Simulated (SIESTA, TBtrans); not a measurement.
# Green-function transport: 2 layers of ZrN(001) between W(100) leads (relaxed at zero bias, lead layers held), first of a series, part 3 of 3

How does the conductance change along a series of junctions, the first being 2 layers of ZrN(001) between W(100) leads (relaxed at zero bias, lead layers held)? The current runs along the third cell vector; the first and last atoms are layers of the leads.

SIESTA 5.4.2 and TBtrans 5.4.2; PBE, numerical atomic orbitals (DZP), PseudoDojo norm-conserving files converted to PSML; Green functions with half-infinite leads (the session's first sound run).

So far, conductance (G₀): step 5 (transmission at zero bias, 16 atoms, case layers 2) 0.130. Also open channels of the lead: step 5 1.35.

## 7. Transmission at zero bias, 19 atoms, case layers 3

This step: PBE, numerical atomic orbitals (DZP), PseudoDojo norm-conserving files converted to PSML; Hamiltonian of the periodic cell between leads' self-energies (TBtrans 5.4.2).

Input file TBT.fdf:

```
TS.Voltage 0 eV
TBT.HS DEV.TSHS
%block TBT.k
  16 0 0 0.0
  0 16 0 0.0
  0 0 1 0.0
%endblock TBT.k
%block TBT.Contour.line
  from -1.02 eV to 1.02 eV
  delta 0.04 eV
  method mid-rule
%endblock TBT.Contour.line
TBT.T.Bulk true
TBT.DOS.Gf true
TBT.T.Eig 0
TBT.Elecs.Eta 0.0001 eV
%include DEV.fdf
```

On the command line:

```bash
OMP_NUM_THREADS=1 mpirun -n 4 tbtrans TBT.fdf > s1.tbt0.out
```

The log of the run:

```text
[set-up: chosen lines alone; mixer, timer, moment and ruler lines and repeats of a warning are left out throughout]
                           *  WELCOME TO TBtrans  *
reinit: Reading from file TBT.fdf
reinit: System Label: DEV
tbt: Number of transport k-points = 130
tbt: Electronic temperature (reference)             =  300.0000 K
tbt: No applied bias
tbt:           >> Electrodes <<
tbt: >> Left
tbt:   Chemical shift                               =    0.000000 eV
tbt:   Electronic temperature                       =  300.000000 K
[...]
tbt:   Chemical shift                               =    0.000000 eV
tbt:   Electronic temperature                       =  300.000000 K
tbt:   Electrode self-energy imaginary Eta          =  0.1000E-03 eV
ts:              >> TBtrans contour <<
 Left principal cell is perfect!
 Right principal cell is perfect!
Region (11): [A]-device
  [ 5 -- 15 ]
  [ 1 -- 4 ]
  [ 16 -- 19 ]
  [ 12 -- 15 ]
Region (3): [TRI] device region
tbt: [memory] sum of electrode and sparse: 11.064 MB
tbt: Estimated file size of DEV.TBT.nc: 8.760 MB
[...]
Currents (ensure entire Fermi function window):
Left -> Right, V [V] / I [A]:  0.00000     V /  0.00000     A
Left -> Right, V [V] / P [W]:  0.00000     V /  0.00000     W
```

It took 84 s on 4 MPI ranks of Arm Neoverse V1, shared host; peak memory 0.22 GiB.

One spin. Table of transmission by energy, zero at the Fermi level:

| energy (eV) | transmission |
| --- | --- |
| -1.000 | 0.234 |
| -0.920 | 0.184 |
| -0.880 | 0.151 |
| -0.800 | 0.0936 |
| -0.720 | 0.0944 |
| -0.640 | 0.147 |
| -0.600 | 0.142 |
| -0.520 | 0.0795 |
| -0.440 | 0.0762 |
| -0.360 | 0.0756 |
| -0.320 | 0.0721 |
| -0.240 | 0.0615 |
| -0.160 | 0.0578 |
| -0.120 | 0.0489 |
| -0.040 | 0.0540 |
| 0.000 | 0.0501 |
| 0.040 | 0.0466 |
| 0.120 | 0.0454 |
| 0.160 | 0.0541 |
| 0.240 | 0.0633 |
| 0.320 | 0.0683 |
| 0.360 | 0.0599 |
| 0.440 | 0.0807 |
| 0.520 | 0.0806 |
| 0.600 | 0.0983 |
| 0.640 | 0.107 |
| 0.720 | 0.129 |
| 0.800 | 0.171 |
| 0.880 | 0.240 |
| 0.920 | 0.255 |
| 1.000 | 0.356 |

The conductance is 0.0495 G0, 0.38 times that of the case layers 2. The layers next to the electrodes carry up to 17 times the density of states of their neighbours, as a mean over the energy window, which a clean join to the bulk electrodes would not give, so these densities of states aren't the junction's own. In two junctions of this kind that were run again with their own Hamiltonian in the electrode layers, the excess vanished and the conductance moved by 4 and 5 % (one of them with a smaller broadening too); single k-points can move more. Per area that is a resistance of 0.0264 Ω µm².

## 8. T(E) at 0 V, 20 atoms, case layers 4

System of this step: 4 layers of ZrN(001) between W(100) leads as built, then relaxed. The cell holds 20 atoms: 12 W, 4 N and 4 Zr. Its edges and angles: a = 3.180 Å, b = 3.180 Å, c = 28.750 Å, α = 90.0°, β = 90.0°, γ = 90.0°. Regions: left electrode layer, 4 atoms (4 W); scattering region, 12 atoms (4 W, 4 N and 4 Zr); right electrode layer, 4 atoms (4 W). The structure's axis is c.

Changed here: layers 4. The self-consistent run for this step, of the same form as before, is left out; it ended after 29 cycles.

TBT.fdf is that of step 7.

On the command line:

```bash
OMP_NUM_THREADS=1 mpirun -n 4 tbtrans TBT.fdf > s2.tbt0.out
```

The log of the run:

```text
[set-up: chosen lines alone; mixer, timer, moment and ruler lines and repeats of a warning are left out throughout]
                           *  WELCOME TO TBtrans  *
reinit: Reading from file TBT.fdf
reinit: System Label: DEV
tbt: Number of transport k-points = 130
tbt: Electronic temperature (reference)             =  300.0000 K
tbt: No applied bias
tbt:           >> Electrodes <<
tbt: >> Left
tbt:   Chemical shift                               =    0.000000 eV
tbt:   Electronic temperature                       =  300.000000 K
[...]
tbt:   Chemical shift                               =    0.000000 eV
tbt:   Electronic temperature                       =  300.000000 K
tbt:   Electrode self-energy imaginary Eta          =  0.1000E-03 eV
ts:              >> TBtrans contour <<
 Left principal cell is perfect!
 Right principal cell is perfect!
Region (12): [A]-device
  [ 5 -- 16 ]
  [ 1 -- 4 ]
  [ 17 -- 20 ]
  [ 12 -- 16 ]
Region (3): [TRI] device region
tbt: [memory] sum of electrode and sparse: 11.395 MB
tbt: Estimated file size of DEV.TBT.nc: 9.088 MB
[...]
Currents (ensure entire Fermi function window):
Left -> Right, V [V] / I [A]:  0.00000     V /  0.00000     A
Left -> Right, V [V] / P [W]:  0.00000     V /  0.00000     W
```

Elapsed: 88 s, on 4 MPI ranks; peak memory 0.22 GiB.

One spin. Table of transmission by energy, zero at the Fermi level:

| energy (eV) | transmission |
| --- | --- |
| -1.000 | 0.0804 |
| -0.920 | 0.0483 |
| -0.800 | 0.0470 |
| -0.720 | 0.0782 |
| -0.680 | 0.114 |
| -0.600 | 0.0914 |
| -0.520 | 0.0480 |
| -0.440 | 0.0524 |
| -0.320 | 0.0621 |
| -0.240 | 0.0737 |
| -0.160 | 0.0665 |
| -0.040 | 0.0627 |
| 0.000 | 0.0664 |
| 0.040 | 0.0642 |
| 0.160 | 0.0727 |
| 0.240 | 0.0746 |
| 0.320 | 0.114 |
| 0.440 | 0.228 |
| 0.520 | 0.273 |
| 0.600 | 0.338 |
| 0.720 | 0.452 |
| 0.800 | 0.487 |
| 0.920 | 0.493 |
| 1.000 | 0.549 |

The conductance is 0.0645 G0, 0.50 times that of the case layers 2. The layers next to the electrodes carry up to 6.5 times the density of states of their neighbours, as a mean over the energy window, which a clean join to the bulk electrodes would not give, so these densities of states aren't the junction's own. In two junctions of this kind that were run again with their own Hamiltonian in the electrode layers, the excess vanished and the conductance moved by 4 and 5 % (one of them with a smaller broadening too); single k-points can move more. Per area that is a resistance of 0.0202 Ω µm².

## 9. Transmission at zero bias, 23 atoms, case layers 5

System of this step: 5 layers of ZrN(001) between W(100) leads as built, then relaxed. The cell holds 23 atoms: 13 W, 5 N and 5 Zr. Cell: a = 3.180 Å, b = 3.180 Å, c = 32.660 Å, α = 90.0°, β = 90.0°, γ = 90.0°. Regions: left electrode layer, 4 atoms (4 W); scattering region, 15 atoms (5 W, 5 N and 5 Zr); right electrode layer, 4 atoms (4 W). The structure's axis is c.

Changed here: layers 5. The self-consistent run for this step, of the same form as before, is left out; it ended after 27 cycles.

TBT.fdf is that of step 8.

On the command line:

```bash
OMP_NUM_THREADS=1 mpirun -n 4 tbtrans TBT.fdf > s3.tbt0.out
```

The log of the run:

```text
[set-up: chosen lines alone; mixer, timer, moment and ruler lines and repeats of a warning are left out throughout]
                           *  WELCOME TO TBtrans  *
reinit: Reading from file TBT.fdf
reinit: System Label: DEV
tbt: Number of transport k-points = 130
tbt: Electronic temperature (reference)             =  300.0000 K
tbt: No applied bias
tbt:           >> Electrodes <<
tbt: >> Left
tbt:   Chemical shift                               =    0.000000 eV
tbt:   Electronic temperature                       =  300.000000 K
[...]
tbt:   Chemical shift                               =    0.000000 eV
tbt:   Electronic temperature                       =  300.000000 K
tbt:   Electrode self-energy imaginary Eta          =  0.1000E-03 eV
ts:              >> TBtrans contour <<
 Left principal cell is perfect!
 Right principal cell is perfect!
Region (15): [A]-device
  [ 5 -- 19 ]
  [ 1 -- 4 ]
  [ 20 -- 23 ]
  [ 16 -- 19 ]
Region (3): [TRI] device region
tbt: [memory] sum of electrode and sparse: 12.617 MB
tbt: Estimated file size of DEV.TBT.nc: 10.379 MB
[...]
Currents (ensure entire Fermi function window):
Left -> Right, V [V] / I [A]:  0.00000     V /  0.00000     A
Left -> Right, V [V] / P [W]:  0.00000     V /  0.00000     W
```

The job ended after 93 s (4 MPI ranks; peak memory 0.24 GiB).

One spin. Table of transmission by energy, zero at the Fermi level:

energy (eV), transmission and a bar:
```
   -1.000      0.163 ###############
   -0.920      0.113 #########
   -0.800      0.058 ####
   -0.720      0.034 #
   -0.600      0.047 ###
   -0.520      0.032 #
   -0.440      0.039 ##
   -0.400      0.063 ####
   -0.320      0.023 
   -0.240      0.020 
   -0.160      0.021 
   -0.040      0.033 #
    0.000      0.049 ###
    0.040      0.042 ##
    0.160      0.093 #######
    0.240      0.091 #######
    0.320      0.163 ###############
    0.440      0.158 ##############
    0.520      0.160 ##############
    0.600      0.181 ################
    0.720      0.212 ####################
    0.800      0.174 ################
    0.920      0.222 #####################
    1.000      0.314 ##############################
```

The conductance is 0.0404 G0, 0.31 times that of the case layers 2. That is a thermal mean; T at the Fermi level itself gives 0.0491 G0, and T(E) is not smooth near it. The layers next to the electrodes carry up to 11 times the density of states of their neighbours, as a mean over the energy window, which a clean join to the bulk electrodes would not give, so these densities of states aren't the junction's own. In two junctions of this kind that were run again with their own Hamiltonian in the electrode layers, the excess vanished and the conductance moved by 4 and 5 % (one of them with a smaller broadening too); single k-points can move more. Per area that is a resistance of 0.0323 Ω µm².

## 10. Transmission at zero bias, 24 atoms, case layers 6

System of this step: 6 layers of ZrN(001) between W(100) leads as built, then relaxed. The cell holds 24 atoms: 12 W, 6 N and 6 Zr. Cell: a = 3.180 Å, b = 3.180 Å, c = 33.390 Å, α = 90.0°, β = 90.0°, γ = 90.0°. Regions: left electrode layer, 4 atoms (4 W); scattering region, 16 atoms (4 W, 6 N and 6 Zr); right electrode layer, 4 atoms (4 W). The structure's axis is c.

Changed here: layers 6. The self-consistent run for this step, of the same form as before, is left out; it ended after 31 cycles.

TBT.fdf is that of step 9.

On the command line:

```bash
OMP_NUM_THREADS=1 mpirun -n 4 tbtrans TBT.fdf > s4.tbt0.out
```

The log of the run:

```text
[set-up: chosen lines alone; mixer, timer, moment and ruler lines and repeats of a warning are left out throughout]
                           *  WELCOME TO TBtrans  *
reinit: Reading from file TBT.fdf
reinit: System Label: DEV
tbt: Number of transport k-points = 130
tbt: Electronic temperature (reference)             =  300.0000 K
tbt: No applied bias
tbt:           >> Electrodes <<
tbt: >> Left
tbt:   Chemical shift                               =    0.000000 eV
tbt:   Electronic temperature                       =  300.000000 K
[...]
tbt:   Chemical shift                               =    0.000000 eV
tbt:   Electronic temperature                       =  300.000000 K
tbt:   Electrode self-energy imaginary Eta          =  0.1000E-03 eV
ts:              >> TBtrans contour <<
 Left principal cell is perfect!
 Right principal cell is perfect!
Region (16): [A]-device
  [ 5 -- 20 ]
  [ 1 -- 4 ]
  [ 21 -- 24 ]
  [ 16 -- 20 ]
Region (3): [TRI] device region
tbt: [memory] sum of electrode and sparse: 13.108 MB
tbt: Estimated file size of DEV.TBT.nc: 10.708 MB
[...]
Currents (ensure entire Fermi function window):
Left -> Right, V [V] / I [A]:  0.00000     V /  0.00000     A
Left -> Right, V [V] / P [W]:  0.00000     V /  0.00000     W
```

Run time: 95 s. Hardware: 4 MPI ranks; peak memory 0.25 GiB.

One spin. Table of transmission by energy, zero at the Fermi level:

```
energy (eV)  transmission
     -1.000        0.0449
     -0.920        0.0495
     -0.880        0.0256
     -0.800        0.0233
     -0.720        0.0312
     -0.680        0.0593
     -0.640        0.0440
     -0.600        0.0280
     -0.520        0.0331
     -0.440        0.0160
     -0.360        0.0173
     -0.320        0.0190
     -0.240        0.0243
     -0.160        0.0453
     -0.120        0.0310
     -0.040        0.0777
      0.000        0.0920
      0.040        0.0791
      0.120        0.0925
      0.160         0.102
      0.240         0.133
      0.320         0.143
      0.360         0.112
      0.440         0.105
      0.520         0.121
      0.600         0.152
      0.640         0.171
      0.720         0.191
      0.800         0.282
      0.880         0.336
      0.920         0.337
      1.000         0.355
```

The conductance is 0.0807 G0, 0.62 times that of the case layers 2. That is a thermal mean; T at the Fermi level itself gives 0.0920 G0, and T(E) is not smooth near it. The layers next to the electrodes carry up to 11 times the density of states of their neighbours, as a mean over the energy window, which a clean join to the bulk electrodes would not give, so these densities of states aren't the junction's own. In two junctions of this kind that were run again with their own Hamiltonian in the electrode layers, the excess vanished and the conductance moved by 4 and 5 % (one of them with a smaller broadening too); single k-points can move more. Per area that is a resistance of 0.0162 Ω µm², or 15.2 fΩ m² once the contact resistance of the lead's 1.338 channels (thermal mean) is taken off.

## 11. T(E) at 0 V, 27 atoms, case layers 7

System of this step: 7 layers of ZrN(001) between W(100) leads as built, then relaxed. The cell holds 27 atoms: 13 W, 7 N and 7 Zr. Cell: a = 3.180 Å, b = 3.180 Å, c = 37.300 Å, α = 90.0°, β = 90.0°, γ = 90.0°. Regions: left electrode layer, 4 atoms (4 W); scattering region, 19 atoms (5 W, 7 N and 7 Zr); right electrode layer, 4 atoms (4 W). The structure's axis is c.

Changed here: layers 7. The self-consistent run for this step, of the same form as before, is left out; it ended after 31 cycles.

TBT.fdf is that of step 10.

On the command line:

```bash
OMP_NUM_THREADS=1 mpirun -n 4 tbtrans TBT.fdf > s5.tbt0.out
```

The log of the run:

```text
[set-up: chosen lines alone; mixer, timer, moment and ruler lines and repeats of a warning are left out throughout]
                           *  WELCOME TO TBtrans  *
reinit: Reading from file TBT.fdf
reinit: System Label: DEV
tbt: Number of transport k-points = 130
tbt: Electronic temperature (reference)             =  300.0000 K
tbt: No applied bias
tbt:           >> Electrodes <<
tbt: >> Left
tbt:   Chemical shift                               =    0.000000 eV
tbt:   Electronic temperature                       =  300.000000 K
[...]
tbt:   Chemical shift                               =    0.000000 eV
tbt:   Electronic temperature                       =  300.000000 K
tbt:   Electrode self-energy imaginary Eta          =  0.1000E-03 eV
ts:              >> TBtrans contour <<
 Left principal cell is perfect!
 Right principal cell is perfect!
Region (19): [A]-device
  [ 5 -- 23 ]
  [ 1 -- 4 ]
  [ 24 -- 27 ]
  [ 20 -- 23 ]
Region (4): [TRI] device region
tbt: [memory] sum of electrode and sparse: 14.725 MB
tbt: Estimated file size of DEV.TBT.nc: 11.998 MB
[...]
Currents (ensure entire Fermi function window):
Left -> Right, V [V] / I [A]:  0.00000     V /  0.00000     A
Left -> Right, V [V] / P [W]:  0.00000     V /  0.00000     W
```

Wall time 1.7 min (4 MPI ranks); peak memory 0.26 GiB.

One spin. Transmission against energy, zero at the Fermi level:

| energy (eV) | transmission |
| --- | --- |
| -1.000 | 0.0807 |
| -0.960 | 0.0814 |
| -0.880 | 0.0651 |
| -0.840 | 0.0715 |
| -0.800 | 0.0625 |
| -0.720 | 0.0819 |
| -0.680 | 0.0782 |
| -0.640 | 0.0770 |
| -0.600 | 0.119 |
| -0.560 | 0.0844 |
| -0.520 | 0.0728 |
| -0.440 | 0.0706 |
| -0.400 | 0.0856 |
| -0.360 | 0.0645 |
| -0.280 | 0.0599 |
| -0.240 | 0.0587 |
| -0.200 | 0.0715 |
| -0.120 | 0.0779 |
| -0.080 | 0.0660 |
| -0.040 | 0.0948 |
| 0.000 | 0.0825 |
| 0.040 | 0.0979 |
| 0.080 | 0.0833 |
| 0.120 | 0.0865 |
| 0.200 | 0.0981 |
| 0.240 | 0.0887 |
| 0.280 | 0.0874 |
| 0.360 | 0.0865 |
| 0.400 | 0.104 |
| 0.440 | 0.127 |
| 0.520 | 0.134 |
| 0.560 | 0.183 |
| 0.640 | 0.138 |
| 0.680 | 0.155 |
| 0.720 | 0.201 |
| 0.800 | 0.236 |
| 0.840 | 0.285 |
| 0.880 | 0.315 |
| 0.960 | 0.328 |
| 1.000 | 0.395 |

The conductance is 0.0873 G0, 0.67 times that of the case layers 2. The layers next to the electrodes carry up to 9.1 times the density of states of their neighbours, as a mean over the energy window, which a clean join to the bulk electrodes would not give, so these densities of states aren't the junction's own. In two junctions of this kind that were run again with their own Hamiltonian in the electrode layers, the excess vanished and the conductance moved by 4 and 5 % (one of them with a smaller broadening too); single k-points can move more. Per area that is a resistance of 0.0150 Ω µm², or 14.0 fΩ m² once the contact resistance of the lead's 1.338 channels (thermal mean) is taken off.

## 12. Comparing the runs

The runs compared:

| case | conductance (G₀) |
| --- | --- |
| layers 2 | 0.1303 |
| layers 3 | 0.04949 |
| layers 4 | 0.06452 |
| layers 5 | 0.04038 |
| layers 6 | 0.08070 |
| layers 7 | 0.08728 |

The runs together. Transmission against energy, zero at the Fermi level:

```
energy (eV)  layers 2  layers 3  layers 4  layers 5  layers 6  layers 7
     -1.000     0.317     0.234    0.0804     0.163    0.0449    0.0807
     -0.840     0.209     0.147    0.0568     0.112    0.0346    0.0715
     -0.720     0.181    0.0944    0.0782    0.0343    0.0312    0.0819
     -0.560     0.159     0.105    0.0563    0.0283    0.0226    0.0844
     -0.440     0.157    0.0762    0.0524    0.0391    0.0160    0.0706
     -0.280     0.129    0.0707    0.0651    0.0244    0.0223    0.0599
     -0.160     0.122    0.0578    0.0665    0.0207    0.0453    0.0618
      0.000     0.137    0.0501    0.0664    0.0491    0.0920    0.0825
      0.040     0.137    0.0466    0.0642    0.0422    0.0791    0.0979
      0.160     0.103    0.0541    0.0727    0.0926     0.102    0.0874
      0.280    0.0918    0.0667    0.0877     0.111     0.117    0.0874
      0.440     0.125    0.0807     0.228     0.158     0.105     0.127
      0.480     0.129    0.0758     0.260     0.153     0.124     0.108
      0.560     0.126    0.0888     0.306     0.183     0.138     0.183
      0.720     0.131     0.129     0.452     0.212     0.191     0.201
      0.840     0.172     0.209     0.490     0.168     0.315     0.285
      1.000     0.194     0.356     0.549     0.314     0.355     0.395
```

## 13. Trend over the series

This step: conductance over a series of junctions (SIESTA post-processed).

The members are gathered to read the trend.

The conductance by layers:

| layers | conductance (G0 = 2e²/h, a cell) |
| --- | --- |
| 2.00 | 0.130 |
| 3.00 | 0.0495 |
| 4.00 | 0.0645 |
| 5.00 | 0.0404 |
| 6.00 | 0.0807 |
| 7.00 | 0.0873 |

## 14. Results

| Quantity | Value |
| --- | --- |
| conductance, layers 2 | 0.130 G₀ |
| conductance, layers 7 | 0.0873 G₀ |
| largest force component left on a free atom in the relaxation shown, at its settings | 0.0563 eV/Å |

In words: The conductance goes from 0.130 to 0.0873 G0 as the number of layers goes from 2 to 7, not monotonically: its largest value, 0.130 G0, lies at 2 and its least, 0.0404 G0, at 5. In the case layers 2 the junction passes 9.7 % of what the lead's channels allow. In the case layers 5 T(E) doesn't run one way near the Fermi level; it lies from 0.023 to 0.049 within 0.08 eV. The transverse mesh and the energy step were not refined, so the conductance is not shown to be converged. The join to the bulk electrodes is poor in 6 of the transmission runs shown, as the density of states beside them shows, so differences of a few per cent between cases aren't significant. The film is strained to the lead's lattice, with one termination and registry. Spin-orbit coupling is left out. Of the session's 28 records, 17 are not shown: repeated electrode runs and relaxations, cycles of the same form as earlier ones, some side tests of settings, or summaries that rest on unsound runs.

[Logs are printed without paths, hosts, clocks, repeated set-up lines and the standing remarks that a program may print on its own settings, such as how far it seeks lower states.]

[Hosts, paths, dates, database ids (printed as entryN), source tags and the programs' standing remarks are cut or masked in the printed files.]

[The hand estimate by Mott's formula is printed only where it lies within 25 % of the full integral.]
